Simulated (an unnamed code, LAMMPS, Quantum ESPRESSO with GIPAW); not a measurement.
# Ge12Ba6O30: from melt to NMR spectrum

Which local units give which NMR lines? A small periodic model is made and every site computed. The system is a germanate glass of 48 atoms, Ge12Ba6O30.

**1. A classical quench**

A glass has no crystal structure to start from, so one is made by melting and cooling. A pair potential does this in seconds, where DFT would need days.

12 GeO2 and 6 BaO are placed at random in a cube, melted at 3000 K and cooled at 20 K/ps under a pair potential with partial charges, then annealed from 600 K and put through a short minimisation. The parameters are a working set for making starting structures, not a validated force field for this composition.

Contents of glass.data:

```
glass

48 atoms
3 atom types

0 9.3447 xlo xhi
0 9.3447 ylo yhi
0 9.3447 zlo zhi

Masses

1 72.630 # Ge
2 137.327 # Ba
3 15.999 # O

Atoms # charge

1 1 2.4000 5.2466 2.3725 5.8949
2 1 2.4000 1.5310 5.4485 3.8923
3 1 2.4000 5.5603 5.5934 7.1612
4 1 2.4000 5.2412 4.3520 0.2726
5 1 2.4000 2.0649 3.5548 3.1358
6 1 2.4000 6.9157 6.4380 2.2618
7 1 2.4000 6.8382 4.6260 5.0477
8 1 2.4000 8.8708 1.2154 5.3510
9 1 2.4000 4.8050 4.7885 3.2527
10 1 2.4000 3.8109 9.0311 5.1618
11 1 2.4000 0.5781 8.3940 1.8689
12 1 2.4000 3.7423 7.4910 6.1345
13 2 1.2000 5.8186 0.2075 0.8741
14 2 1.2000 8.5148 7.1790 4.9996
15 2 1.2000 6.1888 3.4628 8.0669
16 2 1.2000 1.9810 3.0540 8.5435
17 2 1.2000 2.3963 2.7927 5.1149
18 2 1.2000 6.6041 1.6823 8.4516
19 3 -1.2000 0.5956 1.4920 2.5021
20 3 -1.2000 9.2813 8.5599 3.7196
21 3 -1.2000 3.1620 6.2100 0.9383
22 3 -1.2000 5.0684 0.0258 3.0492
23 3 -1.2000 9.1047 3.4559 0.8795
24 3 -1.2000 6.7788 6.8588 6.9259
[... 21 lines left out ...]
46 3 -1.2000 6.8889 1.1921 4.3113
47 3 -1.2000 2.7465 1.2672 3.0579
48 3 -1.2000 8.6013 4.2299 8.5819
```

Contents of in.glass:

```
units metal
atom_style charge
boundary p p p
read_data glass.data
pair_style hybrid/overlay coul/dsf 0.25 8.0 pedone 5.5
pair_coeff * * coul/dsf
pair_coeff 1 1 pedone 0 1 1 20 # Ge-Ge
pair_coeff 1 2 pedone 0 1 1 20 # Ge-Ba
pair_coeff 1 3 pedone 0.158118 2.29423 2.261313 5 # Ge-O
pair_coeff 2 2 pedone 0 1 1 20 # Ba-Ba
pair_coeff 2 3 pedone 0.065011 1.547596 3.39341 5 # Ba-O
pair_coeff 3 3 pedone 0.042395 1.379316 3.618701 22 # O-O
neigh_modify every 1 delay 0 check yes one 4000
minimize 1e-6 1e-6 300 3000
reset_timestep 0
timestep 0.001
velocity all create 3000 4053 mom yes rot yes
thermo_style custom step temp pe press vol density
thermo 5000
fix 1 all nvt temp 3000 3000 0.1
run 20000
unfix 1
timestep 0.002
thermo 5625
dump 1 all custom 13500 quench.dump id type xs ys zs
dump_modify 1 sort id
fix 2 all nvt temp 3000 300 0.1
run 67500
unfix 2
undump 1
thermo 2500
fix 3 all npt temp 600 300 0.1 iso 1.0 1.0 1.0
run 15000
unfix 3
fix 4 all box/relax iso 0.0
minimize 1e-10 1e-8 2000 20000
write_dump all custom final.dump id type xs ys zs modify sort id
```

The run is started by

```bash
lmp -in in.glass -log none -nocite
```

Numbers of over 12 decimals in the logs are rounded to 6 here.

Output:

```text
LAMMPS
  orthogonal box = (0 0 0) to (9.3447 9.3447 9.3447)
  48 atoms
   Step          Temp          E_pair         E_mol          TotEng         Press
         0   0             -220.92594      0             -220.92594      407847.66
       113   0             -670.41826      0             -670.41826     -10965.722
113 steps with 48 atoms
Minimization stats:
  Stopping criterion = linesearch alpha is zero
  Energy initial, next-to-last, final =
      -220.92594176428  -670.418255043859  -670.418255043859
   Step          Temp          PotEng         Press          Volume        Density
         0   3000          -670.41826      12890.78       816.01115      4.4270096
      5000   3304.9752     -653.32646      36214.964      816.01115      4.4270096
     10000   2642.6749     -654.18955      17738.006      816.01115      4.4270096
     15000   2844.3806     -650.53908      18380.159      816.01115      4.4270096
     20000   3208.7472     -648.42517      50489.059      816.01115      4.4270096
20000 steps with 48 atoms
   Step          Temp          PotEng         Press          Volume        Density
     20000   3208.7472     -648.42517      50489.059      816.01115      4.4270096
     22500   2820.773      -650.53216      46142.442      816.01115      4.4270096
     28125   2655.3856     -655.45298      37367.647      816.01115      4.4270096
     33750   2162.4791     -655.08228      46407.069      816.01115      4.4270096
     39375   2142.7864     -659.09839      43202.413      816.01115      4.4270096
     45000   2087.888      -662.24665      28609.408      816.01115      4.4270096
     50625   1429.3852     -663.24844      30300.542      816.01115      4.4270096
     56250   1880.7164     -664.85327      28504.394      816.01115      4.4270096
     61875   1462.2063     -667.26814      12179.395      816.01115      4.4270096
     67500   1232.0464     -669.16474      48321.708      816.01115      4.4270096
     73125   748.74041     -669.41946     -18806.081      816.01115      4.4270096
     78750   701.40234     -671.50222      1263.8492      816.01115      4.4270096
     84375   357.4036      -672.24083      9474.3803      816.01115      4.4270096
     87500   303.05027     -673.33928     -9432.1428      816.01115      4.4270096
67500 steps with 48 atoms
   Step          Temp          PotEng         Press          Volume        Density
     87500   303.05027     -673.33928     -9432.1428      816.01115      4.4270096
     90000   518.61342     -672.03921      8740.4958      803.85992      4.4939287
     92500   477.88537     -671.42287     -2230.5026      858.85081      4.2061893
     95000   453.87034     -671.84963      14193.193      846.60079      4.2670515
     97500   411.83758     -672.81132      12105.106      829.82007      4.3533403
    100000   298.624       -673.16786      3483.8117      831.49686      4.3445614
    102500   247.57641     -673.15004     -4076.1405      825.40759      4.3766125
15000 steps with 48 atoms
WARNING: Energy due to 1 extra global DOFs will be included in minimizer energies
   Step          Temp          PotEng         Press          Volume        Density
    102500   247.57641     -673.15004     -4076.1405      825.40759      4.3766125
    102615   247.57641     -674.53922      2091.9501      817.21634      4.4204808
115 steps with 48 atoms
Minimization stats:
  Stopping criterion = linesearch alpha is zero
  Energy initial, next-to-last, final =
     -673.150038249748  -674.539220557078  -674.539220557078
```

**2. Relaxation by DFT**

NMR parameters follow bond lengths and angles closely, so the start is relaxed by DFT first. Cell and atoms are free.

This step: DFT, PBE, plane waves, PAW, scalar-relativistic, relaxation; PAW set soft_1 (unnamed code).

Contents of input.yaml:

```yaml
crystal:
  lattice:
    - [9.3492982592, 0.0, 0.0]
    - [0.0, 9.3492982592, 0.0]
    - [0.0, 0.0, 9.3492982592]
  atoms:
    - { symbol: Ge, position: [0.584397, 0.70628, 0.782333] }
    - { symbol: Ge, position: [0.362601, 0.571358, 0.11833] }
    - { symbol: Ge, position: [0.543718, 0.842257, 0.10343] }
    - { symbol: Ge, position: [0.027987, 0.612322, 0.96715] }
    - { symbol: Ge, position: [0.891438, 0.036346, 0.320924] }
    - { symbol: Ge, position: [0.251734, 0.636011, 0.665158] }
    - { symbol: Ge, position: [0.342958, 0.102876, 0.990631] }
    - { symbol: Ge, position: [0.00038, 0.985441, 0.98697] }
    - { symbol: Ge, position: [0.397793, 0.399837, 0.442335] }
    - { symbol: Ge, position: [0.764467, 0.42851, 0.461204] }
    - { symbol: Ge, position: [0.838023, 0.702533, 0.266821] }
    - { symbol: Ge, position: [0.794905, 0.410974, 0.799948] }
    - { symbol: Ba, position: [0.940894, 0.844206, 0.631914] }
    - { symbol: Ba, position: [0.591393, 0.087456, 0.649551] }
    - { symbol: Ba, position: [0.093978, 0.325786, 0.195217] }
    - { symbol: Ba, position: [0.628685, 0.276863, 0.131467] }
    - { symbol: Ba, position: [0.118341, 0.24544, 0.65856] }
    - { symbol: Ba, position: [0.284001, 0.958156, 0.353503] }
    - { symbol: O, position: [0.805592, 0.60123, 0.4164] }
    - { symbol: O, position: [0.209264, 0.762404, 0.544954] }
    - { symbol: O, position: [0.360607, 0.224346, 0.435292] }
    - { symbol: O, position: [0.525393, 0.542554, 0.048105] }
    - { symbol: O, position: [0.029812, 0.107391, 0.413571] }
    - { symbol: O, position: [0.284218, 0.478162, 0.567536] }
    - { symbol: O, position: [0.733666, 0.048599, 0.402566] }
    - { symbol: O, position: [0.112964, 0.634796, 0.785184] }
    - { symbol: O, position: [0.843702, 0.38308, 0.620791] }
    - { symbol: O, position: [0.476418, 0.018694, 0.097991] }
    - { symbol: O, position: [0.338115, 0.274251, 0.046] }
    - { symbol: O, position: [0.58346, 0.816343, 0.92893] }
    - { symbol: O, position: [0.696735, 0.271795, 0.851826] }
    - { symbol: O, position: [0.976301, 0.802334, 0.966578] }
    - { symbol: O, position: [0.682436, 0.780394, 0.204255] }
    - { symbol: O, position: [0.579164, 0.414622, 0.478008] }
    - { symbol: O, position: [0.195525, 0.571262, 0.043707] }
    - { symbol: O, position: [0.409776, 0.659009, 0.752432] }
    - { symbol: O, position: [0.355373, 0.482243, 0.282795] }
    - { symbol: O, position: [0.936135, 0.850178, 0.318782] }
    - { symbol: O, position: [0.824546, 0.332248, 0.321257] }
    - { symbol: O, position: [0.359059, 0.074662, 0.815179] }
    - { symbol: O, position: [0.942269, 0.450545, 0.9025] }
    - { symbol: O, position: [0.905335, 0.057267, 0.132835] }
    - { symbol: O, position: [0.387562, 0.756465, 0.155076] }
    - { symbol: O, position: [0.17452, 0.034766, 0.039353] }
    - { symbol: O, position: [0.649775, 0.808968, 0.648496] }
    - { symbol: O, position: [0.981717, 0.057202, 0.823273] }
    - { symbol: O, position: [0.70153, 0.566325, 0.784101] }
    - { symbol: O, position: [0.925355, 0.598796, 0.14325] }
  symmetry: { detect: false }
kpoints:
  mp_grid: { grid: [1, 1, 1] }
scf:
  occupations: { method: fermi_dirac, width: 0.05 }
hamiltonian:
  xc: pbe
  pseudopotentials: { kind: paw, paw: { folder: soft_1 } }
output:
  forces: true
  stress: true
relax:
  f_tol: 0.04
  max_steps: 160
  escape_saddle: false
  cell: { stress_tol: 0.4, fix: [] }
```

The run is started by

```bash
dft run input.yaml --threads 4 --pin off --max-ram 14336MiB --backend cpu --events-out ev --progress --plain --runs-dir out
```

Output:

```text
Engine: dft, aarch64-unknown-linux-gnu
Pseudopotentials: kind: paw
Pseudopotential: Ge, paw, valence charge 14, recommended cutoff 420 eV (normal), soft_1/Ge.paw
Pseudopotential: Ba, paw, valence charge 10, recommended cutoff 420 eV (normal), soft_1/Ba.paw
Pseudopotential: O, paw, valence charge 6, recommended cutoff 420 eV (normal), soft_1/O.paw
Functional definition: PBE
  parameter kappa = 0.804
  parameter beta = 0.066725
  exchange = pbe_x(kappa = kappa, mu = beta*pi^2/3)
  correlation = pbe_c(beta = beta)
Crystal: 48 atoms, lattice volume = 817.216 Å³
Basis set: ecut = 420 eV, 15967 PW (Γ), exchange–correlation on 128×128×128 points (8 copies of the dense FFT grid, shifted against one another)
Bands: 252, of which v1, the nominal top of the filled ones, is band 204 counted from 1 (203 counted from 0)
Symmetry: 1 space group operations
k-points: 1
Non-local potential: Ge, projectors of the file, l = 0: 2, l = 1: 2, l = 2: 3, l = 3: 1
Non-local potential: Ba, projectors of the file, l = 0: 3, l = 1: 2, l = 2: 2, l = 3: 2
Non-local potential: O, projectors of the file, l = 0: 2, l = 1: 2, l = 2: 1
PAW form: soft (Blöchl's): semilocal exchange-correlation on the pseudo side does not see the compensation charge
PAW one-centre angular grid: Ge, 590 points (default); XC on 64 Gauss nodes
PAW one-centre angular grid: Ba, 194 points (default); XC on 64 Gauss nodes
PAW one-centre angular grid: O, 110 points (default); XC on 64 Gauss nodes
Initial density: superposition of atomic densities (chi_scale 0.1, normalization cell, long waves kept (reshape's long-wave potential 0.78 eV rms))
Initial wavefunctions: pseudopotential atomic-orbital guess
Functional: x = pbe(κ = 0.804, μ = 0.219515), c = pbe(β = 0.066725)
SCF iter   1: F=—  HF=-104294.922405 eV  |F-HF|=—  |Δ(HF+E_count)|=         —  Δρ=7.10e-2  dr2=6.29e1  ethr=3.10e-3  ⟨swp⟩=8.0  Hψ=1250  notcnv=0  defer=34
preconditioner: auto → Resta (q_TF=auto, 2.430 Å⁻¹)  ε∞=3.4  [insulator: Δε(μ)=0.393 eV  Ē_g=16.813 eV  σ=0.050 eV  W_gap=0.96  n_scr=202 (ndim 8)  ℏωp=25.8 eV  f_vac=0.058  D(μ)=1.51/eV (n_scr^D=0)  ε∞_Penn≈3.4]
SCF iter   2: F=—  HF=-104279.984763 eV  |F-HF|=—  |Δ(HF+E_count)|=    1.49e1  Δρ=3.72e-2  dr2=1.63e1  ethr=3.10e-3  ⟨swp⟩=4.0  Hψ=441  notcnv=0  defer=38
SCF iter   3: F=—  HF=-104275.981379 eV  |F-HF|=—  |Δ(HF+E_count)|=    4.00e0  Δρ=2.18e-2  dr2=4.34e0  ethr=3.10e-3  ⟨swp⟩=4.0  Hψ=412  notcnv=0  defer=42
SCF iter   4: F=—  HF=-104275.108971 eV  |F-HF|=—  |Δ(HF+E_count)|=   8.72e-1  Δρ=5.54e-3  dr2=2.90e-1  ethr=1.06e-3  ⟨swp⟩=5.0  Hψ=348  notcnv=0  defer=42
SCF iter   5: F=—  HF=-104275.176056 eV  |F-HF|=—  |Δ(HF+E_count)|=   6.71e-2  Δρ=3.19e-3  dr2=6.74e-2  ethr=7.11e-5  ⟨swp⟩=3.0  Hψ=432  notcnv=0  defer=42
SCF iter   6: F=—  HF=-104275.186452 eV  |F-HF|=—  |Δ(HF+E_count)|=   1.04e-2  Δρ=1.02e-3  dr2=9.25e-3  ethr=1.65e-5  ⟨swp⟩=2.0  Hψ=410  notcnv=0  defer=42
SCF iter   7: F=—  HF=-104275.191878 eV  |F-HF|=—  |Δ(HF+E_count)|=   5.43e-3  Δρ=5.59e-4  dr2=2.51e-3  ethr=2.27e-6  ⟨swp⟩=3.0  Hψ=380  notcnv=0  defer=42
SCF iter   8: F=—  HF=-104275.192972 eV  |F-HF|=—  |Δ(HF+E_count)|=   1.09e-3  Δρ=1.98e-4  dr2=3.12e-4  ethr=6.16e-7  ⟨swp⟩=3.0  Hψ=397  notcnv=0  defer=42
SCF iter   9: F=—  HF=-104275.193250 eV  |F-HF|=—  |Δ(HF+E_count)|=   2.77e-4  Δρ=7.69e-5  dr2=5.34e-5  ethr=7.64e-8  ⟨swp⟩=2.0  Hψ=348  notcnv=0  defer=42
SCF iter  10: F=—  HF=-104275.194573 eV  |F-HF|=—  |Δ(HF+E_count)|=   1.32e-3  Δρ=3.88e-5  dr2=1.20e-5  ethr=1.31e-8  ⟨swp⟩=3.0  Hψ=448  notcnv=0  defer=42
SCF iter  11: F=—  HF=-104275.194586 eV  |F-HF|=—  |Δ(HF+E_count)|=   1.35e-5  Δρ=1.55e-5  dr2=2.04e-6  ethr=2.93e-9  ⟨swp⟩=2.0  Hψ=369  notcnv=0  defer=42
SCF iter  12: F=—  HF=-104275.194588 eV  |F-HF|=—  |Δ(HF+E_count)|=   1.84e-6  Δρ=7.32e-6  dr2=4.38e-7  ethr=5.01e-10  ⟨swp⟩=2.0  Hψ=408  notcnv=0  defer=42
[...]
E_local      = -51289.309936  (includes V_loc(G=0)·N_el)
  E_nonlocal   = 4835.512572
  E_hartree    = 22897.284624
  E_xc         = -4175.949832
  E_vxc        = -4266.385081  (∫ρ·V_xc dr)
  E_paw        = -60310.312175  (= ΣΔE_a)
  E_vpaw       = -5211.752023  (= ΣTr[D̂ρ^β])
  E_aug_tail   = 0.022993  (compensation charges beyond the density's cutoff)
  E_ewald      = -23356.237172
  E_smearing   = -0.000000  (= −TS)
  E_closure    = -0.000000  (closes the sum)
  Σ components = -104281.135565   (vs F -104281.135565, Δ=0.00e0)
--- Forces (eV/Å), atoms counted from 1 ---
  atom   1  Ge    -0.01619537    -0.01210228     0.00059326
  atom   2  Ge     0.00900583    -0.01769600    -0.00102921
  atom   3  Ge     0.01330527    -0.02771058    -0.00404976
  atom   4  Ge     0.00746216    -0.01742685     0.01081035
  atom   5  Ge    -0.02127565    -0.03169534     0.02884943
  atom   6  Ge     0.00277009    -0.01768425    -0.00035808
  atom   7  Ge     0.01436591    -0.00562380     0.00914213
  atom   8  Ge     0.01014534    -0.01377681     0.00640924
  atom   9  Ge    -0.01864481    -0.02180979    -0.00060602
  atom  10  Ge     0.02917219    -0.00591419    -0.00628100
  atom  11  Ge     0.01192432     0.01760264     0.01151901
  atom  12  Ge    -0.00840454    -0.00555914     0.01405030
  atom  13  Ba     0.01099665     0.00477805    -0.01672750
  atom  14  Ba    -0.00516914    -0.00058646    -0.00411839
[...]
atom  44  O      0.00765078    -0.00684587     0.00044954
  atom  45  O     -0.01083263    -0.00589334    -0.00132427
  atom  46  O     -0.00341588     0.00224371     0.00255485
  atom  47  O     -0.00878983     0.00107872    -0.00839596
  atom  48  O     -0.00448216    -0.00833384    -0.02188252
  max |Σ_I F_I| component: 3.57e-5 eV/Å
--- Stress (GPa, compression-positive) ---
       -0.106623       0.106314      -0.048952
        0.106314       0.251819       0.066739
       -0.048952       0.066739      -0.043860
  P = ⅓ Tr σ = 0.0338 GPa (0.338 kbar)
--- Relaxed structure (11 steps of the walk, 11 accepted, 1 SCFs on fresh bases) ---
  F+E_penalty+E_count = -104281.13556483 eV   max|allowed force component| = 3.170e-2 eV/Å   (the final SCF, on the basis selected at the relaxed cell)
  cell:  # Å, volume = 807.8120 Å³
    - [8.998444, 0.219475, -0.165312]
    - [0.219475, 9.731392, 0.130112]
    - [-0.165312, 0.130112, 9.234997]
  atoms:
    - { symbol: Ge, position: [0.562361, 0.733159, 0.747751] }
    - { symbol: Ge, position: [0.372310, 0.561464, 0.133704] }
    - { symbol: Ge, position: [0.546036, 0.820941, 0.085121] }
    - { symbol: Ge, position: [0.032403, 0.617636, 0.965541] }
    - { symbol: Ge, position: [0.919432, 0.025903, 0.317514] }
    - { symbol: Ge, position: [0.242276, 0.637251, 0.669937] }
    - { symbol: Ge, position: [0.326955, 0.081103, 0.987931] }
    - { symbol: Ge, position: [-0.00916, 0.971141, 0.979605] }
    - { symbol: Ge, position: [0.393666, 0.408880, 0.463100] }
    - { symbol: Ge, position: [0.764245, 0.452566, 0.448182] }
    - { symbol: Ge, position: [0.867657, 0.709775, 0.253440] }
    - { symbol: Ge, position: [0.783572, 0.443420, 0.789903] }
    - { symbol: Ba, position: [0.897627, 0.821092, 0.616853] }
    - { symbol: Ba, position: [0.606136, 0.121462, 0.659999] }
    - { symbol: Ba, position: [0.076395, 0.324137, 0.182042] }
    - { symbol: Ba, position: [0.620208, 0.257685, 0.114933] }
    - { symbol: Ba, position: [0.121629, 0.214147, 0.650048] }
    - { symbol: Ba, position: [0.317281, 0.928552, 0.369765] }
    - { symbol: O, position: [0.834094, 0.621671, 0.423410] }
    - { symbol: O, position: [0.208186, 0.768287, 0.543025] }
    - { symbol: O, position: [0.391533, 0.230475, 0.480521] }
    - { symbol: O, position: [0.547540, 0.510129, 0.089754] }
    - { symbol: O, position: [0.082061, 0.103705, 0.382872] }
    - { symbol: O, position: [0.263436, 0.465302, 0.597919] }
    - { symbol: O, position: [0.775835, 0.038751, 0.436358] }
    - { symbol: O, position: [0.079991, 0.651376, 0.774606] }
    - { symbol: O, position: [0.856288, 0.386739, 0.616339] }
    - { symbol: O, position: [0.482577, -0.00245283, 0.102409] }
    - { symbol: O, position: [0.319956, 0.236937, 0.074246] }
    - { symbol: O, position: [0.607470, 0.823672, 0.908567] }
    - { symbol: O, position: [0.674641, 0.313138, 0.845782] }
    - { symbol: O, position: [0.946754, 0.793085, 0.982273] }
[...]
- { symbol: O, position: [0.177560, -0.021538, 0.050909] }
    - { symbol: O, position: [0.575887, 0.853715, 0.609159] }
    - { symbol: O, position: [0.953791, 0.042309, 0.806598] }
    - { symbol: O, position: [0.724743, 0.617444, 0.741720] }
    - { symbol: O, position: [0.963152, 0.585458, 0.155871] }
[key lines of the parts left out:]
SCF converged after 5 iterations
Free energy (F): -104281.135565 eV
Fermi energy:    6.290149 eV
```

Wall time 65 s (4 threads of Arm Neoverse V1, shared host); peak memory 0.96 GiB; 4.1 min of CPU time.

The steps of the relaxation:

```csv
step,energy less that of the first step (eV),largest force component (eV/Å),pressure (GPa),volume (Å³)
1,0.0000,2.8619,6.47,817.22
2,-3.3190,1.2064,4.41,804.53
3,-4.5336,1.0357,0.87,818.08
4,-5.1847,0.8211,0.06,820.84
5,-5.4944,0.7049,-0.68,818.98
6,-5.7496,0.2543,-0.26,812.93
7,-5.7526,0.5989,-0.09,813.53
8,-5.8478,0.2305,-0.12,808.51
9,-5.8836,0.1124,0.08,809.43
10,-5.8919,0.1386,-0.11,808.33
11,-5.9019,0.0332,0.02,807.81
12*,-5.9410,0.0317,0.03,807.81
```

Relaxation steps marked * repeat the geometry before them on a plane-wave basis chosen anew for their cell, so energy and pressure can jump there.

```csv
cell as run,before,after,change
a (Å),9.349,9.003,-3.7 %
b (Å),9.349,9.735,+4.1 %
c (Å),9.349,9.237,-1.2 %
α (°),90.00,88.45,-1.7 %
β (°),90.00,92.06,+2.3 %
γ (°),90.00,87.33,-3.0 %
volume (Å³/atom),17.03,16.83,-1.2 %
```

The atoms that moved most (Å, as changes of fractional coordinates times the final cell):

| atom | dx | dy | dz | length |
| --- | --- | --- | --- | --- |
| O45 | -0.649 | 0.414 | -0.345 | 0.843 |
| O47 | 0.227 | 0.497 | -0.389 | 0.671 |
| O34 | -0.059 | 0.623 | 0.159 | 0.646 |
| O23 | 0.474 | -0.028 | -0.293 | 0.558 |
| O44 | 0.013 | -0.546 | 0.099 | 0.555 |
| O22 | 0.185 | -0.305 | 0.377 | 0.519 |
| O21 | 0.272 | 0.072 | 0.413 | 0.500 |
| O25 | 0.372 | -0.082 | 0.304 | 0.487 |

[end of part 1 of 3]

[Banner, clock, file and message-heading lines were taken out of the pw.x and gipaw.x logs.]

[Logs are printed without paths, hosts, clocks, repeated set-up lines and the standing remarks that a program may print on its own settings, such as how far it seeks lower states.]

[Hosts, paths, dates, database ids (printed as entryN), source tags and the programs' standing remarks are cut or masked in the printed files.]

[Where a shifted k mesh is named, it is that of the shielding runs; field gradients and relaxations by the unnamed code can have run on the unshifted mesh.]

[This study's Quantum ESPRESSO runs used a patched development version (8.0dev).]
